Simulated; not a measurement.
# NaSe (Fm-3m): a soft mode frozen in

Aim: this structure of NaSe (Fm-3m) is to be tested for unstable modes, and one is followed downhill.

Program: an electronic-structure code. Level of theory: DFT PBEsol, scalar-relativistic, plane waves, PAW; PAW set soft_1. Results are calculated unless marked as measured.

### 1. The structure

The structure is cubic, space group Fm-3m (No. 225). Conventional cell: a = 5.870 Å, b = 5.870 Å, c = 5.870 Å, α = 90.00°, β = 90.00°, γ = 90.00°. Na has 6 Se at 2.94 Å nearest. Se has 6 Na at 2.94 Å nearest. Farther neighbours and most contacts between anions are not listed.

### 2. Response at finite wavevector

The cell comes from relaxations at this level that are not shown. Stability and thermal properties need the whole zone. Linear response on a 4×4×4 q mesh gives force constants as far as a supercell of that size would.

input.yaml

```yaml
crystal:
  lattice:
    - [0.0, 2.9350371074, 2.9350371074]
    - [2.9350371074, 0.0, 2.9350371074]
    - [2.9350371074, 2.9350371074, 0.0]
  atoms:
    - { symbol: Na, position: [0.0, 0.0, 0.0] }
    - { symbol: Se, position: [0.5, 0.5, 0.5], spin: 0.74 }
kpoints:
  mp_grid: { grid: [12, 12, 12] }
hamiltonian:
  xc: pbesol
  pseudopotentials: { kind: paw, paw: { folder: soft_1 }, xc_functional: pbe }
scf:
  occupations: { method: gaussian, width: 0.15 }
output:
  eigenvalues: true
  populations: true
magnetization:
  spin_polarized: true
phonons:
  method: dfpt
  qmesh: [4, 4, 4]
  temperatures: { t_max: 1000, t_step: 50 }
  qpath:
    path:
      - [[0.0, 0.0, 0.0], [0.5, 0.0, 0.5], [0.625, 0.25, 0.625]]
      - [[0.375, 0.375, 0.75], [0.0, 0.0, 0.0], [0.5, 0.5, 0.5], [0.5, 0.25, 0.75], [0.5, 0.0, 0.5]]
    npoints: 10
```

Run with:

```console
$ dft run input.yaml --threads 4 --pin off --max-ram 10240MiB --backend cpu --events-out ev --progress --plain --runs-dir out
```

Numbers of over 12 decimals in the logs are rounded to 6 here.

What it wrote:

```text
Engine: dft, aarch64-unknown-linux-gnu
Pseudopotentials: kind: paw
Pseudopotential: Na, paw, valence charge 9, recommended cutoff 420 eV (normal), soft_1/Na.paw
Pseudopotential: Se, paw, valence charge 16, recommended cutoff 420 eV (normal), soft_1/Se.paw
Functional definition: PBEsol
  exchange = pbesol_x
  correlation = pbesol_c
Crystal: 2 atoms, lattice volume = 50.567 Å³
Basis set: ecut = 420 eV, 965 PW (Γ), exchange–correlation on 60×60×60 points (8 copies of the dense FFT grid, shifted against one another)
Bands: 17, of which v1, the nominal top of the filled ones, is band 13 counted from 1 (12 counted from 0)
Symmetry: 48 space group operations
Space group: Fm-3m (ITA 225), of the structure as read, at distance tolerance 3.7e-5 Å
Magnetic group: BNS 225.116 (UNI 1618), of the structure as read, at distance tolerance 3.7e-5 Å
k-points: 72 of 1728
Non-local potential: Na, projectors of the file, l = 0: 3, l = 1: 2, l = 2: 1
Non-local potential: Se, projectors of the file, l = 0: 2, l = 1: 2, l = 2: 3, l = 3: 1
PAW form: soft (Blöchl's): semilocal exchange-correlation on the pseudo side does not see the compensation charge
PAW frozen core: Na, regenerated for the run's functional, and the local potential with it (the file was generated under x = pbe(κ = 0.804, μ = 0.219515), c = pbe(β = 0.066725))
PAW frozen core: Se, regenerated for the run's functional, and the local potential with it (the file was generated under x = pbe(κ = 0.804, μ = 0.219515), c = pbe(β = 0.066725))
PAW one-centre angular grid: Na, 110 points (default); XC on 64 Gauss nodes
PAW one-centre angular grid: Se, 590 points (default); XC on 64 Gauss nodes
Initial density: superposition of atomic densities (chi_scale 0.1, normalization cell, long waves kept (reshape's long-wave potential 0.00 eV rms))
Starting moments: Σ|m| = 0.74 μB on 1 of 2 sites
Initial wavefunctions: pseudopotential atomic-orbital guess
Functional: x = pbesol(κ = 0.804, μ = 0.123457), c = pbesol(β = 0.046)
SCF 1 converged in 19 iterations: F = -6900.837769 eV  dr2 = 7.03e-10
  greatest PAW one-centre occupation: 1.000 electrons in one spin orbital (limit 2), on the Se atom at site 1 (counted from 0), in its partial waves of l = 2
a single point of the input's cell can leave the moments in the input for a lower state (scf.lower_state_search): this run first made a single point of its cell. This run's own SCFs start from the density of the state that the single point found, with the moments in the input. The single point stayed on the moments in the input.
Initial density: read from a saved state, or passed on in memory by an earlier SCF of this step, an earlier step, the calling program or the single point that the run made first
Stability of the state it starts from, as read at its close in the collinear treatment: not read negative (Ritz values of 1 − χ₀K, real part plus size of imaginary part, from 0.55 to 0.89, by its mixing steps under the symmetry group of the SCF that read it); its run was given moments
Starting moments: Σ|m| = 0.74 μB on 1 of 2 sites; this step starts from the density that it was given
iter 1 solved again at ethr=1.27e-6 eV; its pass at ethr=3.10e-3 eV (dr2=3.17e-4 eV) is discarded
SCF iter   1: F=—  HF=-6900.837769 eV  |F-HF|=—  |Δ(HF+E_count)|=         —  Δρ=9.00e-7 (↑9.00e-7 ↓8.43e-7)  dr2=6.96e-10  dr2_m=9.79e-11  M=0.914 μB ∫|m|=0.932 μB  β_m=0.30  ethr=1.27e-6  ⟨swp⟩=2.9  Hψ=17310  notcnv=0
eigensolver tolerance schedule: the retry pair's looser diagonalisation over-reported the residual by 455747.33 of it (diagonalisation noise at an unbounded share of the residual, at the tolerance the schedule requests for it); recorded, not acted on — ethr = c·dr2/N_el stays at c = 1.0e-1
preconditioner: auto → Kerker (q_TF=auto, 2.426 Å⁻¹)  [metal: Δε(μ)=0.018 eV  Ē_g=11.187 eV  σ=0.150 eV  W_gap=0.07  n_scr=14 (ndim 8)  ℏωp=13.8 eV  f_vac=0.008  D(μ)=2.07/eV (n_scr^D=14)]
spin=Collinear: Kerker preconditioning applied to the charge; magnetization (m = ρ↑ − ρ↓) channel mixes plain (no charge-response kernel on spin).
SCF iter   2: F=—  HF=-6900.837769 eV  |F-HF|=—  |Δ(HF+E_count)|=   4.48e-7  Δρ=6.31e-7 (↑4.11e-7 ↓6.31e-7)  dr2=4.64e-10  dr2_m=5.89e-11  M=0.914 μB ∫|m|=0.932 μB  β_m=0.42  ethr=2.78e-12  ⟨swp⟩=4.0  Hψ=6524  notcnv=0
SCF iter   3: F=—  HF=-6900.837769 eV  |F-HF|=—  |Δ(HF+E_count)|=  2.73e-12  Δρ=4.71e-7 (↑2.99e-7 ↓4.71e-7)  dr2=2.25e-10  dr2_m=4.06e-11  M=0.914 μB ∫|m|=0.932 μB  β_m=0.71  ethr=1.86e-12  ⟨swp⟩=2.0  Hψ=4070  notcnv=0
SCF iter   4: F=—  HF=-6900.837769 eV  |F-HF|=—  |Δ(HF+E_count)|=  9.73e-11  Δρ=2.18e-7 (↑1.48e-7 ↓2.18e-7)  dr2=4.15e-11  dr2_m=1.05e-11  M=0.914 μB ∫|m|=0.932 μB  β_m=0.81  ethr=1.00e-12  ⟨swp⟩=2.5  Hψ=3308  notcnv=0
SCF iter   5: F=-6900.837769 eV  HF=-6900.837769 eV  |F-HF|=9.09e-13  |Δ(HF+E_count)|=  2.91e-11  Δρ=4.71e-8 (↑4.71e-8 ↓4.18e-8)  dr2=1.94e-12  dr2_m=5.61e-13  M=0.914 μB ∫|m|=0.932 μB  ethr=1.00e-12  ⟨swp⟩=3.9  Hψ=10292  notcnv=0
SCF 2 converged in 5 iterations: F = -6900.837769 eV  dr2 = 1.94e-12
iter 1 solved again at ethr=1.27e-6 eV; its pass at ethr=3.10e-3 eV (dr2=3.18e-4 eV) is discarded
SCF iter   1: F=—  HF=-6900.837769 eV  |F-HF|=—  |Δ(HF+E_count)|=         —  Δρ=5.62e-7 (↑5.62e-7 ↓4.79e-7)  dr2=4.00e-10  dr2_m=3.48e-11  M=0.914 μB ∫|m|=0.932 μB  β_m=0.30  ethr=1.27e-6  ⟨swp⟩=2.9  Hψ=17309  notcnv=0
eigensolver tolerance schedule: the retry pair's looser diagonalisation over-reported the residual by 794510.38 of it (diagonalisation noise at an unbounded share of the residual, at the tolerance the schedule requests for it); recorded, not acted on — ethr = c·dr2/N_el stays at c = 1.0e-1
spin=Collinear: Kerker preconditioning applied to the charge; magnetization (m = ρ↑ − ρ↓) channel mixes plain (no charge-response kernel on spin).
SCF iter   2: F=—  HF=-6900.837769 eV  |F-HF|=—  |Δ(HF+E_count)|=   3.70e-7  Δρ=1.52e-7 (↑1.44e-7 ↓1.52e-7)  dr2=1.94e-11  dr2_m=3.62e-12  M=0.914 μB ∫|m|=0.932 μB  β_m=0.27  ethr=1.60e-12  ⟨swp⟩=4.0  Hψ=6607  notcnv=0
SCF iter   3: F=—  HF=-6900.837769 eV  |F-HF|=—  |Δ(HF+E_count)|=  1.82e-12  Δρ=1.20e-7 (↑1.08e-7 ↓1.20e-7)  dr2=1.16e-11  dr2_m=2.24e-12  M=0.914 μB ∫|m|=0.932 μB  β_m=0.63  ethr=1.00e-12  ⟨swp⟩=3.5  Hψ=7243  notcnv=0
SCF iter   4: F=-6900.837769 eV  HF=-6900.837769 eV  |F-HF|=2.73e-12  |Δ(HF+E_count)|=    0.00e0  Δρ=6.27e-8 (↑5.22e-8 ↓6.27e-8)  dr2=3.75e-12  dr2_m=5.82e-13  M=0.914 μB ∫|m|=0.932 μB  ethr=1.00e-12  ⟨swp⟩=2.0  Hψ=4827  notcnv=0
SCF 3 converged in 4 iterations: F = -6900.837769 eV  dr2 = 3.75e-12
phonons: the bands overlap, so this run is a metal and interpolates without the dipole-dipole term. If the crystal is really an insulator or semiconductor, its LO-TO splitting is missing
NSCF: frozen V_eff on 72 k-points
NSCF: frozen V_eff on 163 k-points
DFPT response loops at q = (0, 0, 0) (fractional): preconditioner auto → Kerker (q_TF=auto, 2.426 Å⁻¹) (partly filled bands, converged f_vac=0.008); β = 1.00, the filter's whole step (`scf.mixing.beta` (0.30) is not read by the response loops under this deck's `scf.mixing.preconditioner`; to damp them name `kerker` or `kerker_dos`, under which they read `scf.mixing.beta`, and type it under 1.00, their step now; both keys bind the ground state too); Broyden in place of MSR1
NSCF: frozen V_eff on 1872 k-points
DFPT response loops at q = (0, 0, 0.25) (fractional): mixed as the last ones told, above
NSCF: frozen V_eff on 952 k-points
DFPT response loops at q = (0, 0, -0.5) (fractional): mixed as the last ones told, above
NSCF: frozen V_eff on 1020 k-points
DFPT response loops at q = (0, 0.25, 0.25) (fractional): mixed as the last ones told, above
NSCF: frozen V_eff on 3456 k-points
DFPT response loops at q = (0, 0.25, -0.5) (fractional): mixed as the last ones told, above
NSCF: frozen V_eff on 1872 k-points
DFPT response loops at q = (0, 0.25, -0.25) (fractional): mixed as the last ones told, above
NSCF: frozen V_eff on 560 k-points
DFPT response loops at q = (0, -0.5, -0.5) (fractional): mixed as the last ones told, above
NSCF: frozen V_eff on 1020 k-points
DFPT response loops at q = (0.25, -0.5, -0.25) (fractional): mixed as the last ones told, above
SCF converged after 5 iterations
Magnetization: 0.9142 μB (12.9571 up, 12.0429 down)
Absolute magnetization: 0.9188 μB (∫|ρ↑−ρ↓|, with the PAW one-centre terms)
Spin contamination: 0.0015 ħ² per cell (⟨S²⟩ above its minimum at these occupations)
Per-site moments (μB) at R_I (Å): [(0.017678, 1.210703), (0.674833, 1.210703)]
Free energy (F): -6900.837769 eV
Harris-Foulkes:  -6900.837769 eV  (|F-HF|=9.09e-13)
Internal energy: -6900.814453 eV  (E = F + TS)
E sigma→0 (E₀):  -6900.826111 eV
Entropy (-TS):   -0.023316 eV (-11.658 meV/atom)
Fermi energy:    3.433265 eV
--- Per-component energies (eV) ---
  E_band       = -637.611858
  E_kinetic    = 223.670363
  E_local      = -4199.567013  (includes V_loc(G=0)·N_el)
  E_nonlocal   = -73.537017
  E_hartree    = 1917.973092
  E_xc         = -120.180921
  E_vxc        = -136.372269  (∫ρ·V_xc dr)
  E_paw        = -2370.187930  (= ΣΔE_a)
  E_vpaw       = -287.751735  (= ΣTr[D̂ρ^β])
  E_aug_tail   = -0.000351  (compensation charges beyond the density's cutoff)
  E_ewald      = -2280.047822
  E_core_change = 1.063146  (= ΣΔE_core)
  E_smearing   = -0.023316  (= −TS)
  E_closure    = 0.000000  (closes the sum)
  Σ components = -6900.837769   (vs F -6900.837769, Δ=0.00e0)
--- Band table (eV; the first three rows and the last of 144) ---
  k-point 0 ↑: bands = [... 9 lower, -8.5048, 3.5170, 3.5170, 3.5170, 7.2507, 11.9740, 11.9740, 11.9740]
  k-point 1 ↑: bands = [... 9 lower, -8.4735, 3.2076, 3.4869, 3.4869, 7.5731, 11.7137, 12.0798, 12.0798]
  k-point 2 ↑: bands = [... 9 lower, -8.3860, 2.5299, 3.4071, 3.4071, 8.2188, 11.4008, 12.2798, 12.2798]
  k-point 71 ↓: bands = [... 9 lower, -7.1514, 2.1830, 2.1830, 2.8806, 10.5271, 11.6906, 11.6906, 12.6296]
--- Phonons (Γ-DFPT): 2 representative perturbations + reference (Σ response iterations 6) ---
  ASR residual: 5.522e-5 → 0.000e0 eV/Å²; symmetrization residual: 2.671e-7 eV/Å²
  ASR residual per site (eV/Å²): 5.52e-5 2.05e-6
  Γ frequencies (cm⁻¹): 0.00 0.00 0.00 171.06 171.06 171.06
--- Phonons (arbitrary-q DFPT): 8 irreducible q on the 4×4×4 mesh ---
  q = [0.0000, 0.0000, 0.0000] (star 1, of the zone-centre solve; hermiticity 2.79e-7, symmetrization 1.87e-11): -0.00 -0.00 0.00 171.06 171.06 171.06
  q = [0.0000, 0.0000, 0.2500] (star 8, 2 solved perturbations on 936 of 1728 k-point pairs; hermiticity 1.58e-7, symmetrization 1.79e-11): 41.94 45.49 45.49 159.42 160.52 160.52
  q = [0.0000, 0.0000, -0.5000] (star 4, 2 solved perturbations on 476 of 1728 k-point pairs; hermiticity 8.23e-13, symmetrization 5.44e-12): 72.68 72.68 75.02 145.55 145.55 146.03
  q = [0.0000, 0.2500, 0.2500] (star 6, 4 solved perturbations in 1608 linear systems a pass and spin channel, the states on 510 of 1728 k-point pairs; hermiticity 1.47e-6, symmetrization 1.77e-12): -39.21 -39.21 65.93 149.41 173.91 173.91
  q = [0.0000, 0.2500, -0.5000] (star 24, 4 solved perturbations in 5328 linear systems a pass and spin channel, the states on 1728 of 1728 k-point pairs; hermiticity 2.95e-6, symmetrization 3.18e-12): -34.05 28.59 37.42 162.69 164.77 170.00
  q = [0.0000, 0.2500, -0.2500] (star 12, 4 solved perturbations in 2892 linear systems a pass and spin channel, the states on 936 of 1728 k-point pairs; hermiticity 1.96e-6, symmetrization 1.59e-12): -54.48 67.77 68.11 146.13 147.50 177.04
  q = [0.0000, -0.5000, -0.5000] (star 3, 4 solved perturbations in 886 linear systems a pass and spin channel, the states on 280 of 1728 k-point pairs; hermiticity 9.35e-7, symmetrization 1.66e-12): -32.13 -32.13 -30.23 176.19 176.19 183.27
  q = [0.2500, -0.5000, -0.2500] (star 6, 4 solved perturbations in 1544 linear systems a pass and spin channel, the states on 510 of 1728 k-point pairs; hermiticity 1.62e-6, symmetrization 2.43e-12): -45.21 -45.21 44.80 147.34 179.56 179.56
  sum rule: each row above includes the acoustic sum rule's correction from the zone centre's row sums; it moved no ω² by more than (0.81 cm⁻¹)²
  mesh force constants: q→R imaginary residual 7.91e-18; ASR residual 5.522e-5 → 0.000e0 eV/Å²; symmetrization residual 2.665e-15 eV/Å²
  interpolated dispersion: 62 rows × 6 modes
  density of states and harmonic sums: on the 20×20×20 q-mesh, interpolated from the force constants of a 4×4×4 supercell (no non-analytic term)
  largest difference from the sums on the solved wave vectors: F 1.78e-2 eV, S 2.71e-5 and C_V 9.30e-6 eV/K
  zero-point energy: 0.035678 eV/cell   skipped modes (ω ≤ 0): 321, of them read as no rigid motion or as one in doubt: 318 (1.233e0 modes/cell left out, lowest -54.48 cm⁻¹)   left out of the sums: 2.05e-1 of the cell's modes: C_V's classical limit lies that fraction below 3 k_B per atom; for a crystal, a wire or a layer, F and S can be off by more, and a phonons.interpolated_qmesh denser along its periods is the remedy for the sampling
--- Löwdin populations: 2 sites ---
  site symbol       q [e]    m [muB]
     0     Na      8.3866    -0.0148
     1     Se     16.5729     0.9301
  spilling = 0.001619 (of n_electrons = 25.000000)
```

Run time: 11 min. Hardware: 4 threads of Arm Neoverse V1, shared host; peak memory 5.7 GiB.

This step gave:

- magnetization: 0.9142 μB
- absolute magnetization: 0.9188 μB
- site moments: 0.01768, 0.6748 μB
- volume per atom: 25.28 Å³
- gap on the k-mesh: 0 eV
- sum-rule residual before enforcement: 5.52e-5 eV/Å²
- lowest frequency on the path: -54.83 cm⁻¹
- point group: m-3m
- highest frequency on the path or at a solved wavevector: 183.3 cm⁻¹
- highest optical mode at the zone centre (no LO-TO term): 171.1 cm⁻¹
- lowest optical zone-centre mode: 171.1 cm⁻¹
- lowest mode on the q mesh (acoustic modes at Γ apart): -54.48 cm⁻¹

Frequencies (cm⁻¹) solved at each irreducible wavevector; negative means imaginary. Frequencies by wavevector, by row:

```tsv
q in reciprocal lattice units	star	mode 1	mode 2	mode 3	mode 4	mode 5	mode 6
0 0 0	1	0	0	0	171.1	171.1	171.1
0 0 0.25	8	41.9	45.5	45.5	159.4	160.5	160.5
0 0 -0.5	4	72.7	72.7	75	145.6	145.6	146
0 0.25 0.25	6	-39.2	-39.2	65.9	149.4	173.9	173.9
0 0.25 -0.5	24	-34	28.6	37.4	162.7	164.8	170
0 0.25 -0.25	12	-54.5	67.8	68.1	146.1	147.5	177
0 -0.5 -0.5	3	-32.1	-32.1	-30.2	176.2	176.2	183.3
0.25 -0.5 -0.25	6	-45.2	-45.2	44.8	147.3	179.6	179.6
```

Interpolated from a 4×4×4 q mesh. Phonon branches along the path, in cm⁻¹:

```tsv
point	branch 1	branch 2	branch 3	branch 4	branch 5	branch 6
Γ	0	0	0	171	171	171
halfway	-39	-39	66	149	174	174
X	-32	-32	-30	176	176	183
halfway	-36	-32	-25	173	173	183
U	-46	-14	26	164	166	181
jump to K	-46	-14	26	164	166	181
halfway	-49	66	67	149	150	175
Γ	0	0	0	171	171	171
halfway	42	46	46	159	160	160
L	73	73	75	146	146	146
halfway	-27	33	63	146	166	168
W	-45	-45	45	147	180	180
halfway	-39	-38	12	164	177	182
X	-32	-32	-30	176	176	183
```

The phonon branches as a text plot (rows in cm⁻¹):

```
    178 |      *******************                      *********
    168 |******  *     ****       **********          **      *
    158 |  *    *          *     ***       ***      **      **
    149 |   ****            *****             **************
    139 |
    129 |
    119 |
    109 |
     99 |
     89 |
     79 |                                        *
     69 |    ***             ****              *******
     59 |   *               *    *            *    ** **
     49 |       *           *     **        **       *  ***
     39 |  *               *      **       **       *      *
     30 |        *        **        *     **          *     **
     20 | *              *           *   **          *
     10 |                            *  **             *
      0 |*                            **
    -10 | *       **    * *          *
    -20 |  *           * *          *                         *
    -30 |   *       *****         **                  * *      **
    -40 |    *******   ***       *                     *** ****
    -50 |                 *******                        ***
         Γ           X  U|K            Γ         L        W     X
```

Symmetry leaves 8 wavevectors to solve. The lowest mode among them, the acoustic zeros apart, lies at q = (0, 0.25, -0.25) and is imaginary, 54.5i cm⁻¹, so the energy falls along it.

### 3. The mode frozen in, largest atomic shift 0 Å

The mode followed lies at q = (0, 0.25, -0.25) with frequency 54.5i cm⁻¹, the softest among the wavevectors solved. At small amplitude the distorted cell has space group no. 62 by a symmetry search on the positions. The undistorted cell that holds it gives the zero of energy on the same k mesh.

System of this step: NaSe. Symmetry: Fm-3m, No. 225, cubic system. Conventional cell: a = 5.870 Å, b = 5.870 Å, c = 5.870 Å, α = 90.00°, β = 90.00°, γ = 90.00°. Na has 6 Se at 2.94 Å nearest. Nearest to Se lie 6 Na at 2.94 Å. Farther neighbours and most contacts between anions are not listed.

input.yaml, the sections that differ from step 2:

```yaml
crystal:
  lattice:
    - [0.0, 2.9350371074, 2.9350371074]
    - [-5.8700742149, 0.0, 0.0]
    - [0.0, -5.8700742149, 5.8700742149]
  atoms:
    - { symbol: Na, position: [0.0, 1.0, 1.0] }
    - { symbol: Na, position: [0.0, 0.0, 0.5] }
    - { symbol: Na, position: [0.5, 0.5, 0.25] }
    - { symbol: Na, position: [0.5, 0.5, 0.75] }
    - { symbol: Se, position: [0.0, 0.5, 0.0], spin: 0.74 }
    - { symbol: Se, position: [0.0, 0.5, 0.5], spin: 0.74 }
    - { symbol: Se, position: [0.5, 0.0, 0.25], spin: 0.74 }
    - { symbol: Se, position: [0.5, 0.0, 0.75], spin: 0.74 }
kpoints:
  mp_grid: { grid: [8, 6, 4] }
output:
  forces: true
  stress: true
  eigenvalues: true
  populations: true
# hamiltonian, scf, magnetization: as in step 2
# phonons: removed
```

What it wrote:

```text
[...]
Crystal: 8 atoms, lattice volume = 202.270 Å³
Basis set: ecut = 420 eV, 3913 PW (Γ), exchange–correlation on 60×80×120 points (8 copies of the dense FFT grid, shifted against one another)
Bands: 62, of which v1, the nominal top of the filled ones, is band 50 counted from 1 (49 counted from 0)
Symmetry: 32 space group operations
[...]
--- Löwdin populations: 8 sites ---
  site symbol       q [e]    m [muB]
     0     Na      8.3865    -0.0146
     1     Na      8.3865    -0.0146
     2     Na      8.3865    -0.0146
     3     Na      8.3865    -0.0146
     4     Se     16.5731     0.9321
     5     Se     16.5731     0.9321
     6     Se     16.5731     0.9321
     7     Se     16.5731     0.9321
  spilling = 0.001618 (of n_electrons = 100.000000)
[key lines of the parts left out:]
SCF converged after 19 iterations
Magnetization: 3.6657 μB (51.8329 up, 48.1671 down)
Free energy (F): -27603.350122 eV
Fermi energy:    3.437660 eV
P = ⅓ Tr σ = -0.0016 GPa (-0.016 kbar)
```

The job ended after 52 s (4 threads; peak memory 1.2 GiB).

Numbers from this step:

```
magnetization                    : 3.666 μB
absolute magnetization           : 3.681 μB
site moments                     : 0.01776, 0.01776, 0.01776, 0.01776, 0.6762, 0.6762, 0.6762, 0.6762 μB
pressure                         : -0.001575 GPa
energy from the undistorted cell : 0 meV/atom
```

The cell carries a net spin moment of 3.67 μB and an absolute one of 3.68 μB.

[end of part 1 of 3]

[Logs are printed without paths, hosts, clocks, repeated set-up lines and the standing remarks that a program may print on its own settings, such as how far it seeks lower states.]

[Hosts, paths, dates, database ids (printed as entryN), source tags and the programs' standing remarks are cut or masked in the printed files.]
